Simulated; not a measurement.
# Current against voltage: C3, between Au atomic chains, part 3 of 3

Aim: the current at finite bias, with the potential solved under it.

DFT PBE, plane waves, PAW; relaxation of a junction, electrodes held but for their tips (the session's first sound run).

So far. Step 2 (Relaxation of the scattering region): The largest force component on a free atom ends at 0.001 eV/Å, under the limit of 0.07. The apex atoms end 6.36 Å apart, and their nearest bridge atoms lie at 1.89 Å (Au–C) and 1.89 Å (Au–C).

### Step 3. The sweep under bias (continued)

Level of this step: DFT PBE, plane waves, PAW; current against voltage, self-consistent under bias.

Bias 1.5 V. Transmission and channels at 1.5 V against energy, zero at the mean Fermi level:

```
energy (eV)  transmission  channels, lower lead  channels, upper lead
     -1.034         0.200                     3                     4
     -0.982         0.156                     3                     4
     -0.931         0.113                     3                     3
     -0.879        0.0816                     3                     3
     -0.801        0.0533                     3                     3
     -0.750       0.00528                     3                     1
     -0.698       0.00497                     3                     1
     -0.646       0.00464                     5                     1
     -0.595       0.00434                     5                     1
     -0.543       0.00410                     5                     1
     -0.465       0.00393                     5                     1
     -0.414       0.00410                     5                     1
     -0.362       0.00523                     6                     1
     -0.310        0.0146                     6                     1
     -0.284        0.0516                     6                     1
     -0.259        0.0153                     6                     1
     -0.207       0.00531                     6                     1
     -0.129        0.0110                     4                     1
     -0.078        0.0136                     4                     1
     -0.026        0.0110                     4                     1
      0.000        0.0101                     4                     1
      0.026       0.00968                     4                     1
      0.078        0.0101                     4                     1
      0.129        0.0119                     4                     1
      0.207        0.0141                     4                     1
      0.259        0.0124                     4                     1
      0.310       0.00982                     4                     1
      0.362       0.00829                     4                     1
      0.414       0.00771                     4                     1
      0.465       0.00765                     4                     1
      0.543       0.00786                     4                     1
      0.595        2.5e-4                     3                     1
      0.646       0.00815                     3                     1
      0.698       0.00830                     3                     1
      0.724       0.00831                     1                     1
      0.750       0.00828                     1                     1
      0.801       0.00810                     1                     1
      0.879       0.00766                     1                     1
      0.931       0.00733                     1                     1
      0.982       0.00701                     1                     1
      1.034       0.00673                     1                     1
```

The Hartree potential energy less that at 0 V, planar mean by z:

```
z (Å)  0.3 V (eV)  0.6 V (eV)  1 V (eV)  1.5 V (eV)
   -5      0.0447      0.0861     0.137       0.199
    0       0.141       0.277     0.456       0.678
    5       0.147       0.290     0.477       0.710
   10       0.147       0.289     0.477       0.710
   15       0.147       0.288     0.475       0.708
   20       0.147       0.288     0.473       0.706
   25       0.146       0.287     0.469       0.701
   30       0.137       0.271     0.449       0.680
   35       0.119       0.245     0.422       0.651
   40      0.0649       0.176     0.363       0.614
   45     -0.0291     -0.0228   0.00826      0.0491
   50      -0.130      -0.265    -0.454      -0.700
   55      -0.150      -0.304    -0.513      -0.776
   60      -0.155      -0.314    -0.527      -0.795
   65      -0.154      -0.312    -0.523      -0.788
   70      -0.151      -0.307    -0.518      -0.784
   75      -0.152      -0.308    -0.521      -0.789
   80      -0.150      -0.304    -0.516      -0.783
   85      -0.142      -0.288    -0.488      -0.740
   90     -0.0369     -0.0789    -0.139      -0.215
```

The electron density less that at 0 V, planar mean (0.3 V) oscillates, so the rows of the table below give means over windows of 5 Å about each position, cut where the curve ends. Its first 14 maxima inside the range that stand out by 2 % of the span (Å: e/Å³): -1.0: 6.9e-5, 19.4: 1.5e-5, 23.0: 4.8e-5, 23.7: 6.0e-5, 26.7: -4.7e-6, 28.3: 6.3e-5, 29.3: 7.1e-5, 31.3: -2.9e-5, 32.6: 4.0e-5, 33.9: 2.4e-4, 34.9: 7.6e-5, 36.5: 1.9e-4, 37.8: 2.3e-4, 39.2: 6.3e-5. Its first 14 minima: 18.1: -7.3e-6, 22.0: -3.3e-5, 23.4: 9.9e-6, 26.0: -1.2e-4, 27.3: -2.1e-5, 28.6: 4.0e-5, 30.6: -9.6e-5, 31.6: -9.8e-5, 33.2: -2.7e-5, 34.2: -4.6e-5, 36.2: -2.2e-4, 36.9: -1.0e-4, 38.8: -1.5e-4, 39.5: -1.4e-4.

The electron density less that at 0 V, planar mean by z; means over each step:

```
z (Å)  0.3 V (e/Å³)  0.6 V (e/Å³)  1 V (e/Å³)  1.5 V (e/Å³)
   -5        6.1e-7        2.3e-6      4.0e-6        5.7e-6
    0        2.3e-5        4.6e-5      7.7e-5        1.2e-4
    5        1.5e-6        3.1e-6      5.2e-6        7.7e-6
   10        4.4e-8        1.4e-7      3.2e-7        5.7e-7
   15       -1.4e-7        2.0e-7      1.0e-6        9.8e-7
   20       -6.0e-6       -1.1e-5     -1.4e-5       -1.5e-5
   25        2.2e-7        1.5e-6      1.5e-6        2.6e-6
   30       -6.5e-7       -1.9e-6     -1.5e-6       -1.4e-6
   35        5.6e-6        5.6e-6      6.7e-7       -8.8e-6
   40        9.7e-6        2.3e-5      4.3e-5        7.1e-5
   45       -7.0e-6       -7.3e-6      3.6e-6        3.1e-5
   50       -1.1e-5       -3.1e-5     -6.8e-5       -1.3e-4
   55        2.4e-6        4.5e-6      6.6e-6        8.3e-6
   60        2.2e-6        4.7e-6      7.1e-6        8.7e-6
   65        3.0e-6        7.7e-6      1.5e-5        2.4e-5
   70        2.2e-6        3.8e-6      6.5e-6        8.8e-6
   75       -1.5e-6       -3.2e-6     -4.2e-6       -5.1e-6
   80       -4.5e-7       -3.0e-7     -1.8e-6       -3.4e-6
   85       -2.4e-5       -4.8e-5     -8.0e-5       -1.2e-4
   90        3.0e-7       -7.2e-7     -1.3e-6       -1.5e-6
```

By hand: at 1.5 V the window reaches from -0.75 to 0.75 eV, and the mean transmission a spin over it is 0.00895. With sharp Fermi edges I = G0 × V × T̄ = 77.48 μS × 1.5 V × 0.00895 = 1.04 μA, against 1.07 μA from the program at 300 K.

The zero-bias conductance is 0.0139 G₀; current over voltage goes 0.0114 at +0.3 V, 0.0123 at +0.6 V, 0.0121 at +1 V and 0.00918 at +1.5 V in the same unit. The leads' misfit reaches 385 meV.

### Step 4. Summary of results

```yaml
conductance_at_zero_bias: 0.0139 G₀
current_at_plus_0p3_v: 0.266 μA
current_at_plus_0p6_v: 0.573 μA
current_at_plus_1_v: 0.934 μA
current_at_plus_1p5_v: 1.07 μA
```

What this shows: The junction conducts 0.0139 G₀ at zero bias and carries 1.07 μA at 1.50 V. At 1.50 V the current is 0.66 times what the zero-bias conductance would give; over all biases of the sweep that ratio lies between 0.66 and 0.89. Of the 1.50 V, 1.50 V drops at the junction. The leads' misfit reaches 385 meV, above the few hundredths of an eV that the manual allows, so the currents are rough. A wire screens slowly, so the current depends on the leads' length and the box width; neither was converged here. Transport is coherent and elastic here: the atoms are frozen, so scattering by vibrations plays no part. Spin-orbit coupling is left out, which matters for the bands of heavy atoms. A cutoff under the files' recommended one was taken to save time; its effect on T(E) was not tested here.

Wall times of the underlying runs (Au32C3, 35 atoms, k-mesh 1×1×1, cutoff 340 eV), all on 4 threads of Arm Neoverse V1, shared host:

| run | level | wall time |
| --- | --- | --- |
| relaxation of atoms | PBE, spin-polarised | 16 min |
| SCF and current under bias | PBE | 38 min |

[Logs are printed without paths, hosts, clocks, repeated set-up lines and the standing remarks that a program may print on its own settings, such as how far it seeks lower states.]

[Hosts, paths, dates, database ids (printed as entryN), source tags and the programs' standing remarks are cut or masked in the printed files.]
